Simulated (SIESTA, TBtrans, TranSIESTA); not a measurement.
# 2 Ga atoms in an Ir chain: electron transport, part 5 of 5

Wanted: T(E) and the current-voltage curve of 2 Ga atoms in an Ir chain. The current runs along the third cell vector; the first and last atoms are layers of the leads.

SIESTA 5.4.2, TranSIESTA 5.4.2 and TBtrans 5.4.2; PBE, numerical atomic orbitals (DZP), PseudoDojo norm-conserving files converted to PSML; Green functions with half-infinite leads (the session's first sound run).

So far, transmission at the Fermi level: step 4 (T(E) at 0 V, case first run) 1.39; step 11 (bias 1.2 V) 1.25; step 14 (case bias reversed, bias -0.3 V) 1.34; step 15 (case bias reversed, bias -0.6 V) 1.32; step 17 (case bias reversed, bias -0.9 V) 1.29.

### 20. Self-consistent junction, 0 V: xc = "BLYP"

This step: BLYP, numerical atomic orbitals (DZP), PseudoDojo norm-conserving files converted to PSML; open system by non-equilibrium Green functions (TranSIESTA 5.4.2).

Changed here: functional BLYP. The functional moves the levels of the channel against the Fermi level. The pseudopotentials stay those of the first functional, a mismatch that the program tolerates. The electrode was run again at this level first.

DEV.fdf

```
SystemLabel DEV
NumberOfAtoms 14
NumberOfSpecies 2
%block ChemicalSpeciesLabel
  1 77 Ir
  2 31 Ga
%endblock ChemicalSpeciesLabel
LatticeConstant 1.0 Ang
%block LatticeVectors
  9.000000 0.000000 0.000000
  0.000000 9.000000 0.000000
  0.000000 0.000000 32.629800
%endblock LatticeVectors
AtomicCoordinatesFormat Ang
%block AtomicCoordinatesAndAtomicSpecies
  4.500000 4.500000 1.150000 1
  4.500000 4.500000 3.450000 1
  4.500000 4.500000 5.750000 1
  4.500000 4.500000 8.050000 1
  4.500000 4.500000 10.350000 1
  4.500000 4.500000 12.650000 1
  4.500000 4.500000 15.039900 2
  4.500000 4.500000 17.589900 2
  4.500000 4.500000 19.979800 1
  4.500000 4.500000 22.279800 1
  4.500000 4.500000 24.579800 1
  4.500000 4.500000 26.879800 1
  4.500000 4.500000 29.179800 1
  4.500000 4.500000 31.479800 1
%endblock AtomicCoordinatesAndAtomicSpecies
XC.Functional GGA
XC.Authors BLYP
PAO.BasisSize DZP
PAO.EnergyShift 0.01 Ry
PAO.SplitNorm 0.15
Mesh.Cutoff 300 Ry
ElectronicTemperature 300 K
Spin non-polarized
MaxSCFIterations 200
SCF.MustConverge true
SCF.DM.Tolerance 0.002
SCF.H.Tolerance 0.03 eV
TS.SCF.DM.Tolerance 0.0001
TS.SCF.H.Tolerance 2.205e-04 Ry
SCF.Mixer.Method Pulay
SCF.Mixer.Weight 0.1
SCF.Mixer.History 10
WriteMullikenPop 1
%block kgrid.MonkhorstPack
  1 0 0 0.0
  0 1 0 0.0
  0 0 5 0.0
%endblock kgrid.MonkhorstPack
%block TS.Elecs
  Left
  Right
%endblock TS.Elecs
%block TS.Elec.Left
  HS ELEC.TSHS
  DM-init bulk
  chemical-potential Left
  semi-inf-direction -A3
  electrode-position 1
  bulk true
  Eta 0.0001 eV
  Out-of-core true
  tbt.Out-of-core false
%endblock TS.Elec.Left
%block TS.Elec.Right
  HS ELEC.TSHS
  DM-init bulk
  chemical-potential Right
  semi-inf-direction +A3
  electrode-position end -1
  bulk true
  Eta 0.0001 eV
  Out-of-core true
  tbt.Out-of-core false
%endblock TS.Elec.Right
%block TS.ChemPots
  Left
  Right
%endblock TS.ChemPots
%block TS.ChemPot.Left
  mu V/2
  contour.eq
    begin
      C-Left
      T-Left
    end
%endblock TS.ChemPot.Left
%block TS.Contour.C-Left
  part circle
  from -120.0 eV + V/2 to -10 kT + V/2
  points 40
  method g-legendre
%endblock TS.Contour.C-Left
%block TS.Contour.T-Left
  part tail
  from prev to inf
  points 10
  method g-fermi
%endblock TS.Contour.T-Left
%block TS.ChemPot.Right
  mu -V/2
  contour.eq
    begin
      C-Right
      T-Right
    end
%endblock TS.ChemPot.Right
%block TS.Contour.C-Right
  part circle
  from -120.0 eV - V/2 to -10 kT - V/2
  points 40
  method g-legendre
%endblock TS.Contour.C-Right
%block TS.Contour.T-Right
  part tail
  from prev to inf
  points 10
  method g-fermi
%endblock TS.Contour.T-Right
TS.Elecs.Neglect.Principal true
TS.Contours.Eq.Pole 2.5 eV
%block TS.Contours.nEq
  neq
%endblock TS.Contours.nEq
%block TS.Contour.nEq.neq
  part line
  from -|V|/2 - 5 kT to |V|/2 + 5 kT
  delta 0.02 eV
  method mid-rule
%endblock TS.Contour.nEq.neq
SaveElectrostaticPotential true
DM.UseSaveDM true
SolutionMethod transiesta
TS.Voltage 0 eV
TS.SCF.dQ.Converge false
TS.Contours.nEq.Eta 0.005 eV
```

Started as:

```console
OMP_NUM_THREADS=1 mpirun -n 4 siesta DEV.fdf > main.v0.scf0.out
```

Output:

```text
[...]
initatomlists: Number of atoms, orbitals, and projectors:     14   264   420
siesta: k-grid: Number of k-points = 3
ts: Voltage                                         =    0.0000 Volts
Attempting to read DM, EDM from TSDE file... Failed...
Attempting to read DM from file... Failed...
InitMesh: MESH = 96 x 96 x 360 = 3317760
[...]
iscf     Eharris(eV)        E_KS(eV)     FreeEng(eV)     dDmax    Ef(eV) dHmax(eV)
[...]
ts-scf:   14   -49944.964504   -49944.986334   -49944.986334  0.001450 -4.180413  0.014865
[...]
ts-q:    92.977    67.072     0.969    67.072     0.969 -0.129E-01
ts-scf:   17   -49944.993568   -49944.993057   -49944.993057  0.000027 -4.180413  0.000357
[...]
SCF Convergence by DM+H criterion
max |DM_out - DM_in|         :     0.0000265658
max |H_out - H_in|      (eV) :     0.0003570860
     Q(TS) - Q(dev)          :    -0.0128824330
SCF cycle converged after 17 iterations
Total charge                  [Q]  :    229.98712
Excess charge                [dQ]  : -1.28824E-02
siesta:         Total =  -41622.278444
siesta:         Fermi =      -4.180413
dhscf: Vacuum level (max, mean) =    0.190946    0.022094 eV
Job completed
```

Wall time 70 s (4 MPI ranks of Arm Neoverse N1, shared host); peak memory 1.1 GiB.

This step gave:

```
excess charge of the open region : -0.0129 e
```

The open region is not held to a fixed charge; it ends 0.013 electron under neutrality, which is small.

### 21. T(E) at 0 V: xc = "BLYP"

This step: BLYP, numerical atomic orbitals (DZP), PseudoDojo norm-conserving files converted to PSML; open system by non-equilibrium Green functions (TBtrans 5.4.2).

TBT.fdf

```
TS.Voltage 0 eV
%block TBT.k
  1 0 0 0.0
  0 1 0 0.0
  0 0 1 0.0
%endblock TBT.k
%block TBT.Contour.line
  from -2.0125 eV to 2.0125 eV
  delta 0.025 eV
  method mid-rule
%endblock TBT.Contour.line
TBT.T.Bulk true
TBT.DOS.Gf true
TBT.T.Eig 3
TBT.Elecs.Eta 0.0001 eV
TBT.DOS.A true
TBT.Current.Orb true
%include DEV.fdf
```

Started as:

```console
OMP_NUM_THREADS=1 mpirun -n 4 tbtrans TBT.fdf > main.v0.tbt0.out
```

Output:

```text
[set-up: chosen lines alone; mixer, timer, moment and ruler lines and repeats of a warning are left out throughout]
                           *  WELCOME TO TBtrans  *
reinit: Reading from file TBT.fdf
reinit: System Label: DEV
tbt: Number of transport k-points = 1
tbt: Electronic temperature (reference)             =  300.0000 K
tbt: No applied bias
tbt:           >> Electrodes <<
tbt: >> Left
tbt:   Chemical shift                               =    0.000000 eV
tbt:   Electronic temperature                       =  300.000000 K
[...]
tbt:   Chemical shift                               =    0.000000 eV
tbt:   Electronic temperature                       =  300.000000 K
tbt:   Electrode self-energy imaginary Eta          =  0.1000E-03 eV
ts:              >> TBtrans contour <<
 Left principal cell is perfect!
 Right principal cell is perfect!
Region (6): [A]-device
  [ 5 -- 10 ]
  [ 1 -- 4 ]
  [ 5 -- 7 ]
  [ 11 -- 14 ]
  [ 8 -- 10 ]
Region (3): [TRI] device region
tbt: [memory] sum of electrode and sparse: 1.233 MB
tbt: Estimated file size of DEV.TBT.nc: 5.737 MB
[...]
Currents (ensure entire Fermi function window):
Left -> Right, V [V] / I [A]:  0.00000     V /  0.00000     A
Left -> Right, V [V] / P [W]:  0.00000     V /  0.00000     W
```

Run time: 4.3 s. Hardware: 4 MPI ranks; peak memory 0.22 GiB.

Numbers from this step:

```
transmission at the Fermi level : 1.435
conductance                     : 1.426 G₀
thermopower                     : -3.348 μV/K
```

One spin. The transmission by energy, zero at the Fermi level:

| energy (eV) | transmission |
| --- | --- |
| -2.000 | 0.925 |
| -1.800 | 0.969 |
| -1.600 | 0.997 |
| -1.400 | 1.02 |
| -1.200 | 1.04 |
| -1.000 | 1.06 |
| -0.800 | 1.08 |
| -0.600 | 1.12 |
| -0.400 | 1.18 |
| -0.200 | 1.27 |
| 0.000 | 1.43 |
| 0.200 | 1.57 |
| 0.400 | 1.79 |
| 0.600 | 2.04 |
| 0.800 | 2.30 |
| 1.000 | 2.53 |
| 1.200 | 2.69 |
| 1.350 | 2.73 |
| 1.400 | 2.72 |
| 1.600 | 2.51 |
| 1.800 | 1.70 |
| 2.000 | 0.682 |

The conductance is 1.43 G0, 3.1 % over that of the case first run.

### 22. The I-V curve, case functional BLYP

This step: BLYP, numerical atomic orbitals (DZP), PseudoDojo norm-conserving files converted to PSML; open system by non-equilibrium Green functions (SIESTA post-processed).

Current through one cell, both spins against bias:

| bias (V) | self-consistent (μA) | from the zero-bias transmission (μA) |
| --- | --- | --- |
| 0.000 | 0 | 0 |
| 0.300 | 32.5 | 33.0 |
| 0.600 | 64.5 | 66.2 |

### 23. Results

```
conductance, first run            : 1.38 G₀
conductance, functional BLYP      : 1.43 G₀
current at 1.2 V, first run       : 122 μA
current at -0.9 V, bias reversed  : -92.8 μA
current at 0.6 V, functional BLYP : 64.5 μA
```

In words: The junction conducts 1.38 G0 at zero bias and carries 122 μA at 1.2 V. At ±0.9 V the two polarities carry the same current, as the symmetry of the junction demands. In the case first run the junction passes 24 % of what the lead's channels allow (their thermal mean is 5.83). At 1.2 V the self-consistent current is 0.93 times what the zero-bias transmission gives. The geometry stands as built, unrelaxed. No spin polarisation was allowed, although thin structures of Ir can carry moments. The leads are evenly spaced chains of single atoms, an idealisation: real ones can dimerise or buckle, and some carry moments. Spin-orbit coupling is left out. Of the session's 30 records, 10 are not shown: repeated electrode runs and relaxations, cycles of the same form as earlier ones, some side tests of settings, or summaries that rest on unsound runs.

[Logs are printed without paths, hosts, clocks, repeated set-up lines and the standing remarks that a program may print on its own settings, such as how far it seeks lower states.]

[Hosts, paths, dates, database ids (printed as entryN), source tags and the programs' standing remarks are cut or masked in the printed files.]

[The hand estimate by Mott's formula is printed only where it lies within 25 % of the full integral.]
